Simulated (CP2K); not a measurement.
# NEXAFS of 3-methoxypyridine from linear-response TDDFT

Wanted: line positions and strengths at the N K edge of 3-methoxypyridine.

Method: linear-response TDDFT with core-valence separation, all-electron GAPW, in CP2K 2026.2.

This is a report of a sequence of runs, with most program output left out.

### Step 1. Set-up

Bond lengths: C1–O2 1.422 Å, O2–C3 1.364 Å, C3–C4 1.392 Å, C4–C5 1.396 Å, C5–C6 1.386 Å, C6–N7 1.348 Å, C3–C8 1.391 Å, N7–C8 1.356 Å, C1–H9 1.095 Å, C1–H10 1.095 Å, C1–H11 1.094 Å, C4–H12 1.084 Å, C5–H13 1.084 Å, C6–H14 1.086 Å. Angles: C1–O2–C3 116.8°, O2–C1–H9 111.1°, O2–C1–H10 111.1°, O2–C1–H11 107.8°, H9–C1–H10 111.2°, H9–C1–H11 107.7°, H10–C1–H11 107.7°, O2–C3–C4 126.6°, O2–C3–C8 116.1°, C4–C3–C8 117.2°, C3–C4–C5 119.5°, C3–C4–H12 122.1°, C5–C4–H12 118.4°, C4–C5–C6 118.6°.

### Step 2. Geometry

The start structure is a rough guess, built from the bonding pattern.

run.inp

```
&GLOBAL
  PROJECT mol
  RUN_TYPE GEO_OPT
  PRINT_LEVEL LOW
  PREFERRED_DIAG_LIBRARY SCALAPACK
&END GLOBAL
&MOTION
  &GEO_OPT
    OPTIMIZER BFGS
    MAX_ITER 60
    MAX_FORCE 6.0E-4
    MAX_DR 6.0E-3
    RMS_DR 3.0E-3
  &END GEO_OPT
&END MOTION
&FORCE_EVAL
  &DFT
    BASIS_SET_FILE_NAME BASIS_MOLOPT_UZH
    POTENTIAL_FILE_NAME POTENTIAL_UZH
    CHARGE 0
    &MGRID
      CUTOFF 320
      REL_CUTOFF 40
    &END MGRID
    &SCF
      EPS_SCF 1.0E-6
      MAX_SCF 60
    &END SCF
    &XC
      &XC_FUNCTIONAL PBE
      &END XC_FUNCTIONAL
    &END XC
  &END DFT
  &SUBSYS
    &CELL
      ABC 15 15 15
      PERIODIC XYZ
    &END CELL
    &TOPOLOGY
      &CENTER_COORDINATES
      &END CENTER_COORDINATES
    &END TOPOLOGY
    &COORD
      C    -2.462100   -0.524100   -0.084400
      O    -1.653600    0.643600   -0.157400
      C    -0.304400    0.463300   -0.063900
      C     0.362300   -0.748100    0.095900
      C     1.755600   -0.761600    0.175100
      C     2.437000    0.442000    0.091300
      N     1.828100    1.634900   -0.063400
      C     0.474500    1.614000   -0.136900
      H    -2.245100   -1.206900   -0.912600
      H    -2.345300   -1.025200    0.882200
      H    -3.507400   -0.213300   -0.174200
      H    -0.166800   -1.692100    0.161900
      H     2.297600   -1.692600    0.299500
      H     3.521100    0.478200    0.148100
      H     0.008500    2.587700   -0.261400
    &END COORD
    &KIND C
      BASIS_SET TZV2P-MOLOPT-PBE-GTH-q4
      POTENTIAL GTH-PBE-q4
    &END KIND
    &KIND O
      BASIS_SET TZV2P-MOLOPT-PBE-GTH-q6
      POTENTIAL GTH-PBE-q6
    &END KIND
    &KIND N
      BASIS_SET TZV2P-MOLOPT-PBE-GTH-q5
      POTENTIAL GTH-PBE-q5
    &END KIND
    &KIND H
      BASIS_SET TZV2P-MOLOPT-PBE-GTH-q1
      POTENTIAL GTH-PBE-q1
    &END KIND
  &END SUBSYS
&END FORCE_EVAL
```

Run with:

```sh
OMP_NUM_THREADS=2 cp2k.psmp -i run.inp -o run.out
```

It took 8.3 min on 2 threads of Arm Neoverse V1, shared host; peak memory 1.6 GiB; 14 min of CPU time.

The optimisation converged. Bond lengths (Å): C1–O2 1.434, O2–C3 1.370, C3–C4 1.399, C3–C8 1.409, C4–C5 1.399, C5–C6 1.393, C6–N7 1.349, N7–C8 1.334, C–H 1.088 to 1.102.

### Step 3. N K edge, PBEh(45%), aug-cc-pVDZ

One atom of each bonding pattern is excited: N7 (bonded to 2 C).

run.inp

```
&GLOBAL
  PROJECT mol
  RUN_TYPE ENERGY
  PRINT_LEVEL LOW
  PREFERRED_DIAG_LIBRARY SCALAPACK
&END GLOBAL
&FORCE_EVAL
  &DFT
    BASIS_SET_FILE_NAME EMSL_BASIS_SETS
    POTENTIAL_FILE_NAME POTENTIAL
    AUTO_BASIS RI_XAS MEDIUM
    CHARGE 0
    &MGRID
      CUTOFF 300
      REL_CUTOFF 50
      NGRIDS 5
    &END MGRID
    &QS
      METHOD GAPW
    &END QS
    &POISSON
      PERIODIC NONE
      PSOLVER WAVELET
    &END POISSON
    &SCF
      SCF_GUESS ATOMIC
      EPS_SCF 1.0E-07
      MAX_SCF 60
    &END SCF
    &XC
      &XC_FUNCTIONAL
        &HYB_GGA_XC_PBEH
          _BETA 0.45
        &END HYB_GGA_XC_PBEH
      &END XC_FUNCTIONAL
      &HF
        FRACTION 0.45
        &MEMORY
          MAX_MEMORY 4800
        &END MEMORY
      &END HF
    &END XC
    &XAS_TDP
      &DONOR_STATES
        DEFINE_EXCITED BY_INDEX
        ATOM_LIST 7
        STATE_TYPES 1s
        N_SEARCH 8
        LOCALIZE
      &END DONOR_STATES
      TAMM_DANCOFF T
      N_EXCITED 30
      GRID N 150 200
      &KERNEL
        RI_REGION 3
        &XC_FUNCTIONAL
          &HYB_GGA_XC_PBEH
            _BETA 0.45
          &END HYB_GGA_XC_PBEH
        &END XC_FUNCTIONAL
        &EXACT_EXCHANGE
          FRACTION 0.45
        &END EXACT_EXCHANGE
      &END KERNEL
    &END XAS_TDP
    &LOCALIZE
    &END LOCALIZE
  &END DFT
  &SUBSYS
    &CELL
      ABC 16 16 16
      PERIODIC NONE
    &END CELL
    &TOPOLOGY
      &CENTER_COORDINATES
      &END CENTER_COORDINATES
    &END TOPOLOGY
    &COORD
      C    -2.464612   -0.548433   -0.080769
      O    -1.649163    0.628200   -0.170940
      C    -0.293255    0.458397   -0.073335
      C     0.365260   -0.762914    0.102507
      C     1.761753   -0.746211    0.187000
      C     2.437547    0.468585    0.095098
      N     1.807570    1.649545   -0.076668
      C     0.476077    1.635315   -0.159085
      H    -2.236619   -1.254297   -0.895079
      H    -2.332887   -1.050841    0.890183
      H    -3.498515   -0.201188   -0.175644
      H    -0.180232   -1.701760    0.173355
      H     2.314875   -1.675450    0.322562
      H     3.526594    0.509394    0.160297
      H    -0.034392    2.591658   -0.299481
    &END COORD
    &KIND C
      BASIS_SET aug-cc-pVDZ
      POTENTIAL ALL
    &END KIND
    &KIND O
      BASIS_SET aug-cc-pVDZ
      POTENTIAL ALL
    &END KIND
    &KIND N
      BASIS_SET aug-cc-pVDZ
      POTENTIAL ALL
    &END KIND
    &KIND H
      BASIS_SET aug-cc-pVDZ
      POTENTIAL ALL
    &END KIND
  &END SUBSYS
&END FORCE_EVAL
```

Run time: 3.1 min. Hardware: 2 threads; peak memory 3.9 GiB.

247 basis functions. The leading line of an atom is its first one with 35 % of the strongest within 2.5 eV of its lowest line over the strength cut. The first lines with a strength over 0.0015, states within 0.01 eV together:

```
              atom  energy (eV)  states  strength, one atom
N7 (bonded to 2 C)       394.78       1              0.0528
                         401.69       1              0.0022
                         402.10       1              0.0048
                         402.17       1              0.0025
                         402.42       1              0.0021
                         402.54       1              0.0029
                         402.85       1              0.0085
```

On this uncorrected scale the thresholds (GW2X ionisation energy less its shift, from the run below) lie at N7 400.6 eV; lines above them are discretised continuum.

Broadened with Gaussians of full width 0.5 eV, alike atoms added (oscillator strength per eV; rows of zeros left out):

| E (eV) | sum |
| --- | --- |
| 394.25 | 0.004 |
| 394.50 | 0.041 |
| 394.75 | 0.097 |
| 395.00 | 0.059 |
| 395.25 | 0.009 |
| 397.75 | 0.001 |
| 399.50 | 0.001 |
| 399.75 | 0.002 |
| 400.00 | 0.002 |
| 400.25 | 0.002 |
| 400.50 | 0.002 |
| 400.75 | 0.002 |
| 401.00 | 0.003 |
| 401.25 | 0.004 |
| 401.50 | 0.006 |
| 401.75 | 0.009 |
| 402.00 | 0.016 |
| 402.25 | 0.020 |
| 402.50 | 0.020 |
| 402.75 | 0.023 |
| 403.00 | 0.017 |
| 403.25 | 0.010 |
| 403.50 | 0.015 |
| 403.75 | 0.012 |

### Step 4. GW2X correction, N K edge

Changed: GW2X switched on. The orbitals of the earlier run with this functional and basis are copied in, so most of the SCF is skipped.

run.inp, as its differences from that of step 3:

```diff
@@ -25,3 +25,3 @@
     &SCF
-      SCF_GUESS ATOMIC
+      SCF_GUESS RESTART
       EPS_SCF 1.0E-07
@@ -64,2 +64,4 @@
       &END KERNEL
+      &GW2X
+      &END GW2X
     &END XAS_TDP
```

Elapsed: 55 s, on 2 threads; peak memory 4.1 GiB.

The closing ENERGY line (-360.596 Ha) differs from the SCF total energy (-362.456 Ha); it is printed after the GW2X step and isn't used here.

Against PBEh(45%) in aug-cc-pVDZ, the leading line moves by +4.82 eV, to 399.60 eV.

```
atom  GW2X shift (eV)  core ionisation energy (eV)  leading line (eV)  term value (eV)
  N7             4.82                       405.40             399.60             5.80
```

### Step 5. Another functional, N K edge

Changed: functional from PBEh(45%) to BHandHLYP.

run.inp, as its differences from that of step 3:

```diff
@@ -31,8 +31,7 @@
       &XC_FUNCTIONAL
-        &HYB_GGA_XC_PBEH
-          _BETA 0.45
-        &END HYB_GGA_XC_PBEH
+        &HYB_GGA_XC_BHANDHLYP
+        &END HYB_GGA_XC_BHANDHLYP
       &END XC_FUNCTIONAL
       &HF
-        FRACTION 0.45
+        FRACTION 0.5
         &MEMORY
@@ -56,8 +55,7 @@
         &XC_FUNCTIONAL
-          &HYB_GGA_XC_PBEH
-            _BETA 0.45
-          &END HYB_GGA_XC_PBEH
+          &HYB_GGA_XC_BHANDHLYP
+          &END HYB_GGA_XC_BHANDHLYP
         &END XC_FUNCTIONAL
         &EXACT_EXCHANGE
-          FRACTION 0.45
+          FRACTION 0.5
         &END EXACT_EXCHANGE
```

Wall time 3.3 min (2 threads); peak memory 3.9 GiB.

For N7 the rule picks another line of the list in the two runs, so no shift is given.

### Step 6. GW2X on another functional, N K edge

Changed: functional from PBEh(45%) to BHandHLYP and GW2X switched on. The orbitals of the earlier run with this functional and basis are copied in, so most of the SCF is skipped.

run.inp, as its differences from that of step 3:

```diff
@@ -25,3 +25,3 @@
     &SCF
-      SCF_GUESS ATOMIC
+      SCF_GUESS RESTART
       EPS_SCF 1.0E-07
@@ -31,8 +31,7 @@
       &XC_FUNCTIONAL
-        &HYB_GGA_XC_PBEH
-          _BETA 0.45
-        &END HYB_GGA_XC_PBEH
+        &HYB_GGA_XC_BHANDHLYP
+        &END HYB_GGA_XC_BHANDHLYP
       &END XC_FUNCTIONAL
       &HF
-        FRACTION 0.45
+        FRACTION 0.5
         &MEMORY
@@ -56,10 +55,11 @@
         &XC_FUNCTIONAL
-          &HYB_GGA_XC_PBEH
-            _BETA 0.45
-          &END HYB_GGA_XC_PBEH
+          &HYB_GGA_XC_BHANDHLYP
+          &END HYB_GGA_XC_BHANDHLYP
         &END XC_FUNCTIONAL
         &EXACT_EXCHANGE
-          FRACTION 0.45
+          FRACTION 0.5
         &END EXACT_EXCHANGE
       &END KERNEL
+      &GW2X
+      &END GW2X
     &END XAS_TDP
```

The job ended after 56 s (2 threads; peak memory 4.1 GiB).

The closing ENERGY line (-360.597 Ha) differs from the SCF total energy (-362.631 Ha); it is printed after the GW2X step and isn't used here.

For N7 the rule picks another line of the list in the two runs, so no shift is given.

```
atom  GW2X shift (eV)  core ionisation energy (eV)  leading line (eV)  term value (eV)
  N7             1.95                       405.17             399.04             6.13
```

### Step 7. Another basis, N K edge

Changed: basis from aug-cc-pVDZ to 6-31G*.

run.inp, as its differences from that of step 3:

```diff
@@ -95,3 +95,3 @@
     &KIND C
-      BASIS_SET aug-cc-pVDZ
+      BASIS_SET 6-31G*
       POTENTIAL ALL
@@ -99,3 +99,3 @@
     &KIND O
-      BASIS_SET aug-cc-pVDZ
+      BASIS_SET 6-31G*
       POTENTIAL ALL
@@ -103,3 +103,3 @@
     &KIND N
-      BASIS_SET aug-cc-pVDZ
+      BASIS_SET 6-31G*
       POTENTIAL ALL
@@ -107,3 +107,3 @@
     &KIND H
-      BASIS_SET aug-cc-pVDZ
+      BASIS_SET 6-31G*
       POTENTIAL ALL
```

Wall time 92 s (2 threads); peak memory 2.3 GiB.

Against PBEh(45%) in aug-cc-pVDZ, the leading line moves by +0.03 eV, to 394.81 eV. The next line of N7 over the strength cut lies 6.74 eV higher, against 6.91.

```
              atom  energy (eV)  states  strength, one atom
N7 (bonded to 2 C)       394.81       1              0.0523
                         401.55       1              0.0048
                         402.35       1              0.0053
                         402.46       1              0.0082
```

### Step 8. Full TDDFT, N K edge

Changed: the Tamm–Dancoff approximation dropped. The orbitals of the earlier run with this functional and basis are copied in, so most of the SCF is skipped.

run.inp, as its differences from that of step 3:

```diff
@@ -25,3 +25,3 @@
     &SCF
-      SCF_GUESS ATOMIC
+      SCF_GUESS RESTART
       EPS_SCF 1.0E-07
@@ -50,3 +50,3 @@
       &END DONOR_STATES
-      TAMM_DANCOFF T
+      TAMM_DANCOFF F
       N_EXCITED 30
```

It took 50 s on 2 threads; peak memory 3.9 GiB; 90 s of CPU time.

Against PBEh(45%) in aug-cc-pVDZ, the leading lines stay where they were.

### Step 9. Scalar relativity, N K edge

Changed: relativity from none to ZORA.

run.inp, as its differences from that of step 3:

```diff
@@ -29,2 +29,7 @@
     &END SCF
+    &RELATIVISTIC
+      METHOD ZORA
+      ZORA_TYPE MP
+      TRANSFORMATION ATOM
+    &END RELATIVISTIC
     &XC
```

The job ended after 3.2 min (2 threads; peak memory 3.9 GiB).

Against PBEh(45%) in aug-cc-pVDZ, the leading line moves by +0.55 eV, to 395.33 eV.

### Step 10. Another input, N K edge

In this try the input is made faulty on purpose, to show what that does.

run.inp, as its differences from that of step 3:

```diff
@@ -70,3 +70,3 @@
     &CELL
-      ABC 16 16 16
+      ABC 10 10 10
       PERIODIC NONE
```

Wall time 1.8 min (2 threads); peak memory 2.6 GiB.

The input has a fault: the box is far too small for the diffuse states. Against PBEh(45%) in aug-cc-pVDZ, the leading lines stay where they were. The next line of N7 over the strength cut lies 7.19 eV higher, against 6.91.

```csv
atom,energy (eV),states,"strength, one atom"
N7 (bonded to 2 C),394.78,1,0.0528
,401.97,1,0.0049
,402.09,1,0.0041
,402.31,1,0.0025
```

### Step 11. The N K edge level by level

```csv
level,exact exchange (%),N7 (eV)
PBEh(45%),45,394.78
BHandHLYP,50,397.09*
PBEh(45%) + GW2X,45,399.60
BHandHLYP + GW2X,50,399.04*
```

Leading lines; a star marks one with a weaker line over the strength cut below it.

### Step 12. What came out

```yaml
n_1s_ionisation_energy_pbeh_45_gw2x: N7 405.40 eV
n_k_edge_leading_lines_pbeh_45_gw2x: N7 399.60 eV
```

ZORA raises the N K line by 0.55 eV in this basis. Lines are vertical, at one geometry, with no vibrational structure. GW2X ionisation energies and lines can be off by 1 to 2 eV either way, and a good line position may hide errors that cancel. These values hold no scalar relativity, about 0.2 eV for N 1s. Rydberg lines, and the discretised continuum above threshold, depend on the basis and the box.

[Logs are printed without paths, hosts, clocks, repeated set-up lines and the standing remarks that a program may print on its own settings, such as how far it seeks lower states.]

[Hosts, paths, dates, database ids (printed as entryN), source tags and the programs' standing remarks are cut or masked in the printed files.]
